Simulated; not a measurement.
**Ti2CS2 MXene bilayer (AB) in a perpendicular field**

Wanted: the out-of-plane response of the Ti2CS2 MXene bilayer (AB). A positive field points along +c.

Program: an electronic-structure code. Level of theory: plane-wave DFT, PBE-D3(BJ), built-in PAW. Results are calculated unless marked as measured.

Most raw output is cut from this account.

## Step 1: Starting point

The cell holds 10 atoms: 4 S, 4 Ti and 2 C. Its edges and angles: a = 3.100 Å, b = 3.100 Å, c = 32.817 Å, α = 90.0°, β = 90.0°, γ = 120.0°. Regions: layer 1: Ti2CS2 MXene, 5 atoms (2 S, 2 Ti and 1 C); layer 2: Ti2CS2 MXene, 5 atoms (2 S, 2 Ti and 1 C). Vacuum lies along c.

## Step 2: Relaxation

The starting cell is a guess, so the in-plane lattice and the atoms are relaxed first, with the slab cut off from its images along the normal. The program lengthens the vector along the normal by itself, so c and the volume that it reports differ from the typed ones.

Contents of input.yaml:

```yaml
crystal:
  lattice:
    - [3.10024, 0.0, 0.0]
    - [-1.55012, 2.6848865978, 0.0]
    - [0.0, 0.0, 32.8169840333]
  atoms:
    - { symbol: S, position: [0.3333333333, 0.6666666667, 0.2742482365] }
    - { symbol: Ti, position: [0.6666666667, 0.3333333333, 0.3269945188] }
    - { symbol: C, position: [0.0, 0.0, 0.3642700986] }
    - { symbol: Ti, position: [0.3333333333, 0.6666666667, 0.4015456784] }
    - { symbol: S, position: [0.6666666667, 0.3333333333, 0.4542919606] }
    - { symbol: S, position: [0.6666666667, 0.3333333333, 0.5457080394] }
    - { symbol: Ti, position: [0.0, 0.0, 0.5984543216] }
    - { symbol: C, position: [0.3333333333, 0.6666666667, 0.6357299014] }
    - { symbol: Ti, position: [0.6666666667, 0.3333333333, 0.6730054812] }
    - { symbol: S, position: [0.0, 0.0, 0.7257517635] }
  periodic: [true, true, false]
kpoints:
  mp_grid: { grid: [12, 12, 1] }
hamiltonian:
  xc: pbe
  dispersion: d3bj
scf:
  occupations: { method: fermi_dirac, width: 0.05 }
  convergence: { dr2_threshold: 1.0e-09 }
relax:
  f_tol: 0.004
  max_steps: 90
  cell: {}
output:
  write_potential: true
  write_density: true
  volumetric_format: npy
```

Launch:

```console
$ dft run input.yaml --threads 4 --pin off --max-ram 6144MiB --backend cpu --events-out ev --progress --plain --runs-dir out
```

Elapsed: 54 s, on 4 threads of Arm Neoverse V2, shared host; peak memory 1.2 GiB.

The steps of the relaxation:

```tsv
step	energy less that of the first step (eV)	largest force component (eV/Å)	volume (Å³)
1	0.0000	1.8994	444.77
2	-0.6285	0.6951	458.17
3	-0.6704	0.1241	460.50
4	-0.6754	0.0058	462.19
5	-0.6754	0.0019	462.52
6*	-0.6788	0.0019	462.52
```

Relaxation steps marked * repeat the geometry before them on a plane-wave basis chosen anew for their cell, so energy and pressure can jump there.

The run keeps the 12 symmetry operations that it works with, so distortions that break them were not tested.

```tsv
cell as run	before	after	change
a (Å)	3.100	3.161	+2.0 %
b (Å)	3.100	3.161	+2.0 %
```

The atoms that moved most (Å, along periodic axes as changes of fractional coordinates times the final cell, across vacuum about the mean position):

```tsv
atom	dx	dy	dz	length
S10	0.000	0.000	-0.270	0.270
S1	0.000	0.000	0.270	0.270
S5	0.000	0.000	-0.134	0.134
S6	0.000	0.000	0.134	0.134
Ti9	0.000	0.000	-0.090	0.090
Ti2	0.000	0.000	0.090	0.090
C8	0.000	0.000	-0.071	0.071
C3	0.000	0.000	0.071	0.071
```

This step gave:

* energy at zero smearing: -14123.0170 eV

The lattice constant a goes from 3.100 to 3.161 Å.

## Step 3: Atoms held, field 0

A sawtooth potential applies the field, turning back in the middle of the vacuum. With the dipole correction the typed value is the field outside the slab. The induced dipole is small, so the SCF threshold is tight.

The cell differs from the one that the last finished run ended in (c 53.434 → 32.277 Å).

Contents of input.yaml:

```yaml
crystal:
  lattice:
    - [3.1614775018, 0.0, 0.0]
    - [-1.5807387509, 2.7379198301, 0.0]
    - [0.0, 0.0, 32.2766246499]
  atoms:
    - { symbol: S, position: [0.3333333333, 0.6666666667, 0.2788395657] }
    - { symbol: Ti, position: [0.6666666667, 0.3333333333, 0.3268762344] }
    - { symbol: C, position: [0.0, 0.0, 0.3642104561] }
    - { symbol: Ti, position: [0.3333333333, 0.6666666667, 0.4017430586] }
    - { symbol: S, position: [0.6666666667, 0.3333333333, 0.4493817612] }
    - { symbol: S, position: [0.6666666667, 0.3333333333, 0.5506182388] }
    - { symbol: Ti, position: [0.0, 0.0, 0.5982569414] }
    - { symbol: C, position: [0.3333333333, 0.6666666667, 0.6357895439] }
    - { symbol: Ti, position: [0.6666666667, 0.3333333333, 0.6731237656] }
    - { symbol: S, position: [0.0, 0.0, 0.7211604343] }
kpoints:
  mp_grid: { grid: [18, 18, 1] }
  band_path:
    path: [[0, 0, 0], [0.5, 0, 0], [0.33333333, 0.33333333, 0], [0, 0, 0]]
    npoints: 16
hamiltonian:
  xc: pbe
  dispersion: d3bj
scf:
  occupations: { method: fermi_dirac, width: 0.02585 }
  convergence: { dr2_threshold: 1.0e-10 }
efield:
  axis: 3
  dipole_correction: true
  ramp_position: 0.97
  ramp_width: 0.06
  amplitude: 0
output:
  dos: { projected: true, e_range: [-6, 5] }
  bader: true
  write_potential: true
  write_density: true
  volumetric_format: npy
  elf: true
```

The job ended after 47 s (4 threads; peak memory 0.96 GiB).

This step gave:

```
energy at zero smearing   : -14123.0047 eV
work function, upper face : 6.134 eV
dipole along the normal   : -8.61e-9 e·Å
```

Running mean over a fixed 2.5 Å (it still follows the layers) of the planar mean; the ramp of the sawtooth is left out. The electron's electrostatic potential energy less the Fermi level by z:

```tsv
z (Å)	electron's electrostatic potential energy less the Fermi level (eV)
4	6.13
5	6.13
6	6.11
7	5.50
8	1.03
9	-3.84
10	-7.70
11	-8.05
12	-8.38
13	-7.87
14	-6.77
15	-1.56
16	2.20
17	-0.392
18	-5.33
19	-7.80
20	-8.24
21	-8.25
22	-7.73
23	-5.45
24	-0.350
25	4.66
26	6.07
27	6.13
28	6.13
```

The density of states has structure finer than the step of the table below, so its rows give means over 0.2 eV, whole bins alone (the curve runs from -6 to 1.8 eV). Peaks (eV: height): -3.88: 21.2, -3.74: 17.4, -3.68: 11.8, -2.99: 12.2, -2.58: 17.7, -2.39: 14.9, -2.22: 21.7.

Density of states against energy, zero at the Fermi level; means over each step:

energy (eV), density of states (states/eV a cell) and a bar:
```
     -5.8        0.0 
     -5.6        0.0 
     -5.4        1.1 ##
     -5.2        1.9 ####
     -5.0        2.2 #####
     -4.8        2.8 ######
     -4.6        5.3 ###########
     -4.4        7.1 ###############
     -4.2        6.8 ##############
     -4.0        4.1 ########
     -3.8       14.4 #############################
     -3.6        5.3 ###########
     -3.4        4.0 ########
     -3.2        5.1 ##########
     -3.0        7.3 ###############
     -2.8        7.6 ################
     -2.6       14.7 ##############################
     -2.4       13.1 ###########################
     -2.2       11.8 ########################
     -2.0        8.2 #################
     -1.8        7.4 ###############
     -1.6        8.2 #################
     -1.4        8.7 ##################
     -1.2        8.7 ##################
     -1.0        6.5 #############
     -0.8        6.1 ############
     -0.6        4.1 ########
     -0.4        3.0 ######
     -0.2        3.0 ######
      0.0        2.5 #####
      0.2        2.5 #####
      0.4        2.6 #####
      0.6        2.9 ######
      0.8        3.7 ########
      1.0        3.1 ######
      1.2        2.0 ####
      1.4        4.3 #########
      1.6        4.8 ##########
```

Projected DOS per atom over height of the atomic layer and energy from the Fermi level. Layers: S Ti C Ti S S Ti C Ti S from below.

Ten even steps from '_' (0.00 states/eV) to '@' (1.67 states/eV), each cell a mean:
```
..++__++....++__++..
__::__--____--__::__
__--__--....--__--__
..::__::....::__::..
..::__::....::__::..
....__........__....
--......::::......--
++::..::++++::..::++
##--::--####--::--##
##::::--####--::::##
##------++++------##
++**@@********@@**++
####@@**++++**@@####
--::==--****--==::--
--..::..----..::..--
##--##--****--##--##
==::--::====::--::==
++::----****----::++
::......::::......::
....................
____________________
____________________
```
Columns: height of the atomic layer (Å) from 9 to 23.3 (not evenly spaced); rows upwards: energy from the Fermi level (eV) from -5.96 to 1.78.

The electronic bands at the labelled points (eV, zero at the Fermi level):

```tsv
point	band 37	band 38	band 39	band 40	band 41	band 42	band 43	band 44
Γ	0.89	0.89	0.89	0.89	0.96	1.20	1.20	1.24
halfway	-1.01	-0.65	-0.36	-0.33	0.11	0.23	1.87	1.88
M	-1.28	-1.20	-0.55	-0.40	-0.36	-0.34	2.09	2.10
halfway	-2.07	-1.86	-1.70	-1.38	0.81	0.90	2.47	2.49
K	-2.21	-2.11	-2.11	-1.71	1.96	1.96	2.14	2.19
halfway	-1.31	-1.16	-1.07	-0.89	1.04	1.17	1.17	1.28
Γ	0.89	0.89	0.89	0.89	0.96	1.20	1.20	1.24
```

Electrostatic potential energy in the ca plane at fractional y = 0.667, with atoms of S and Ti and C within 0.2 Å of it. With pseudopotentials it is smooth inside the atoms' cores, unlike the true potential.

Ten even steps from '0' (-34 eV) to '9' (9 eV), each cell a mean:
```
88888877789999977776557887656776789999999999
88888876789999876676557887656776789999999999
88766787899999988887777888767888899999999999
85212588999999999988887546888899999999999999
73000278999999999999984002789999999999999999
72000278999999999999984002789999999999999999
85101478999999999998887326888999999999999999
87656788899999988887777888777888899999999999
```
Columns run along c (16.0 Å, from fractional 0.37 to 0.86 of the cell; values clipped at the 3rd and 97th percentile), rows up along a (3.2 Å). Atoms in or near the plane, at fractional coordinates: Ti at (0.40, 0.33), C at (0.64, 0.33).

Valence density in the ca plane at fractional y = 0.667, with atoms of S and Ti and C within 0.2 Å of it. It is the smooth field of the valence electrons, not physical close to the nuclei.

Ten steps, logarithmic in the rise over the least value, from '0' (0.00 × 1e0 e/Å³) to '9' (9.21 × 1e0 e/Å³), each cell a mean:
```
00000000000000000012222333343322234432100123
00000000000000000011222344343322234432100134
00000000000000000123333333333333333332100123
00000000000000001245554322223477633221000012
00000000000000001355455321123799852210000001
00000000000000001355355321123799852110000001
00000000000000001245554322223578642221000011
00000000000000000123443322333333333332100123
```
Columns run along c (16.0 Å, from fractional 0.06 to 0.55 of the cell), rows up along a (3.2 Å). Atoms in or near the plane, at fractional coordinates: S at (0.28, 0.33), Ti at (0.40, 0.33).

ELF in the ca plane at fractional y = 0.667, with atoms of S and Ti and C within 0.2 Å of it. It is the smooth field of the valence electrons, not physical close to the nuclei.

Values, 5 rows by 16 columns, each cell a mean:
```
0.00 0.00 0.00 0.00 0.00 0.01 0.11 0.29 0.13 0.33 0.64 0.29 0.73 0.72 0.15 0.73
0.00 0.00 0.00 0.00 0.00 0.09 0.47 0.65 0.27 0.29 0.46 0.20 0.60 0.58 0.10 0.56
0.00 0.00 0.00 0.00 0.02 0.39 0.86 0.60 0.58 0.20 0.28 0.48 0.24 0.18 0.02 0.13
0.00 0.00 0.00 0.00 0.03 0.45 0.88 0.40 0.62 0.20 0.29 0.42 0.18 0.09 0.01 0.04
0.00 0.00 0.00 0.00 0.01 0.19 0.69 0.79 0.39 0.25 0.35 0.29 0.47 0.44 0.06 0.40
```
Columns run along c (16.0 Å, from fractional 0.06 to 0.55 of the cell), rows up along a (3.2 Å). Atoms in or near the plane, at fractional coordinates: S at (0.28, 0.33), Ti at (0.40, 0.33).

The work function of the upper face is 6.13 eV.

## Step 4: Atoms held, field 0.1 V/Å

Edit input.yaml of step 3 so:

```diff
@@ -32,6 +32,4 @@
   ramp_width: 0.06
-  amplitude: 0
+  amplitude: 0.1
 output:
-  dos: { projected: true, e_range: [-6, 5] }
-  bader: true
   write_potential: true
@@ -39,2 +37 @@
   volumetric_format: npy
-  elf: true
```

It took 32 s on 4 threads; peak memory 0.92 GiB.

The dipole is 0.0778 e·Å.

## Step 5: Single point, field -0.1 V/Å

Edit input.yaml of step 4 so:

```diff
@@ -32,3 +32,3 @@
   ramp_width: 0.06
-  amplitude: 0.1
+  amplitude: -0.1
 output:
```

Wall time 31 s (4 threads); peak memory 0.91 GiB.

The dipole is -0.0778 e·Å.

## Step 6: Atoms held, field 0.2 V/Å

Edit input.yaml of step 5 so:

```diff
@@ -32,3 +32,3 @@
   ramp_width: 0.06
-  amplitude: -0.1
+  amplitude: 0.2
 output:
```

The job ended after 32 s (4 threads; peak memory 0.92 GiB; 2.1 min of CPU time).

The dipole is 0.156 e·Å.

## Step 7: Single point, field -0.2 V/Å

Edit input.yaml of step 6 so:

```diff
@@ -32,3 +32,3 @@
   ramp_width: 0.06
-  amplitude: 0.2
+  amplitude: -0.2
 output:
```

Elapsed: 33 s, on 4 threads; peak memory 0.91 GiB; 2.2 min of CPU time.

The dipole is -0.156 e·Å.

## Step 8: Atoms held, field 0.35 V/Å

Edit input.yaml of step 7 so:

```diff
@@ -32,4 +32,6 @@
   ramp_width: 0.06
-  amplitude: -0.2
+  amplitude: 0.35
 output:
+  dos: { projected: true, e_range: [-6, 5] }
+  bader: true
   write_potential: true
@@ -37 +39,2 @@
   volumetric_format: npy
+  elf: true
```

Wall time 53 s (4 threads); peak memory 0.95 GiB.

The dipole is 0.272 e·Å.

## Step 9: Response, atoms held

This step: plane-wave DFT, PBE-D3(BJ), built-in PAW; response to a field along the normal, atoms held.

The dipoles give the slope, and the difference of two potentials shows where the field is screened.

This step gave:

```
equivalent conductor thickness p/(ε₀AE) : 16.26 Å
distance between the outer atoms        : 14.28 Å
```

Dipole of the cell against applied field:

```tsv
applied field (V/Å)	dipole of the cell (e·Å)
-0.200	-0.156
-0.100	-0.0778
0.000	0
0.100	0.0778
0.200	0.156
0.350	0.272
```

Local field over the applied field, running mean. From the potentials at -0.1 and 0.1 V/Å; running mean over 2.5 Å. Local field over applied field against z:

```tsv
z (Å)	local field over applied field
5	0.997
6	0.975
7	0.829
8	0.493
9	0.154
10	0.0282
11	0.0176
12	0.0122
13	0.00227
14	0.00194
15	5.6e-4
16	1.5e-4
17	6.4e-4
18	0.00138
19	0.00196
20	0.00860
21	0.0190
22	0.0204
23	0.0945
24	0.391
25	0.747
26	0.955
27	0.995
28	1.000
```

Electrons, planar mean, per unit field. Induced electron density against z:

```tsv
z (Å)	induced electron density (e/Å³ per V/Å)
5	1.0e-5
6	1.1e-4
7	9.4e-4
8	0.00375
9	8.5e-4
10	-6.4e-4
11	1.2e-4
12	2.0e-4
13	-1.1e-4
14	-1.3e-5
15	-2.0e-5
16	-1.5e-5
17	6.8e-5
18	-4.0e-5
19	-5.1e-5
20	-1.7e-6
21	-2.1e-4
22	6.2e-4
23	-0.00107
24	-0.00343
25	-0.00158
26	-2.1e-4
27	-2.0e-5
28	-1.7e-6
```

By hand: between -0.1 and 0.1 V/Å the dipole changes by 0.1555 e·Å, a slope of 0.7777 e·Å²/V. A perfect conductor of thickness t has p = ε₀AEt, so t = 180.95 × 0.7777 / 8.656 = 16.26 Å (e/ε₀ = 180.95 V·Å, A in Å²).

The induced dipole is that of a conductor 16.26 Å thick.

## Step 10: Varying the input: efield.ramp_width = 0.15

This step: plane-wave DFT, PBE-D3(BJ), built-in PAW.

A run with a changed input: it repeats the earlier run at 0.1 V/Å with efield.ramp_width from 0.06 to 0.15.

Edit input.yaml of step 8 so:

```diff
@@ -31,7 +31,5 @@
   ramp_position: 0.97
-  ramp_width: 0.06
-  amplitude: 0.35
+  ramp_width: 0.15
+  amplitude: 0.1
 output:
-  dos: { projected: true, e_range: [-6, 5] }
-  bader: true
   write_potential: true
@@ -39,2 +37 @@
   volumetric_format: npy
-  elf: true
```

Run time: 32 s. Hardware: 4 threads; peak memory 0.93 GiB.

This step gave:

```yaml
energy_at_zero_smearing: -14123.0086 eV
dipole_along_the_normal: 0.07777 e·Å
```

The electronic bands at the labelled points (eV, zero at the Fermi level):

```tsv
point	band 37	band 38	band 39	band 40	band 41	band 42	band 43	band 44
Γ	0.89	0.89	0.89	0.89	0.96	1.20	1.20	1.25
halfway	-1.01	-0.65	-0.36	-0.33	0.11	0.23	1.87	1.88
M	-1.28	-1.20	-0.55	-0.40	-0.36	-0.34	2.09	2.10
halfway	-2.07	-1.86	-1.70	-1.38	0.81	0.90	2.47	2.49
K	-2.21	-2.12	-2.10	-1.71	1.96	1.96	2.14	2.19
halfway	-1.31	-1.16	-1.07	-0.89	1.04	1.17	1.17	1.28
Γ	0.89	0.89	0.89	0.89	0.96	1.20	1.20	1.25
```

```tsv
quantity	this run	earlier run	difference
dipole along the normal (e·Å)	0.07777	0.07777	-1.8e-6
```

The dipole moves by under 0.5 % or 5e-5 e·Å.

Of the bands kept, 6 cross the Fermi level on this path.

## Step 11: Varying the input

Another changed input: it repeats the earlier run at 0.1 V/Å with efield.dipole_correction from true to false.

Edit input.yaml of step 10 so:

```diff
@@ -29,5 +29,5 @@
   axis: 3
-  dipole_correction: true
+  dipole_correction: false
   ramp_position: 0.97
-  ramp_width: 0.15
+  ramp_width: 0.06
   amplitude: 0.1
```

Elapsed: 25 s, on 4 threads; peak memory 0.93 GiB; 98 s of CPU time.

```tsv
quantity	this run	earlier run	difference
dipole along the normal (e·Å)	0.1567	0.07777	0.079
```

With the dipole correction off, the periodic images add a field of their own to the typed one.

It moves by +0.0789 e·Å.

These numbers are not those of the isolated slab.

## Step 12: Outcome

```json
{"gap without field": "none", "work function, upper face": "6.13 eV", "equivalent conductor thickness, atoms held": "16.3 Å"}
```

In words: The induced dipole equals that of a perfect conductor 16.26 Å thick, while the outer atoms lie 14.28 Å apart. There is no gap over 0.03 eV, with or without the field. The main runs have no spin polarisation; a magnetic state could lie lower and would change these results. The MXene's terminations sit over the metal atoms of its far layer; the site over carbon or nitrogen, which some compounds prefer, was not run.

[Logs are printed without paths, hosts, clocks, repeated set-up lines and the standing remarks that a program may print on its own settings, such as how far it seeks lower states.]

[Hosts, paths, dates, database ids (printed as entryN), source tags and the programs' standing remarks are cut or masked in the printed files.]

[Maps of the electrostatic potential energy from the program leave out the sawtooth potential of an applied field or a dipole correction, so their vacuum need not be flat; planar profiles and work functions include it.]

[The density of states shown here was stored with 400 of the rows of the run's finer table, so its peaks can read low, often by over a quarter, or be missed, and its means over a window can be off by a tenth or more.]
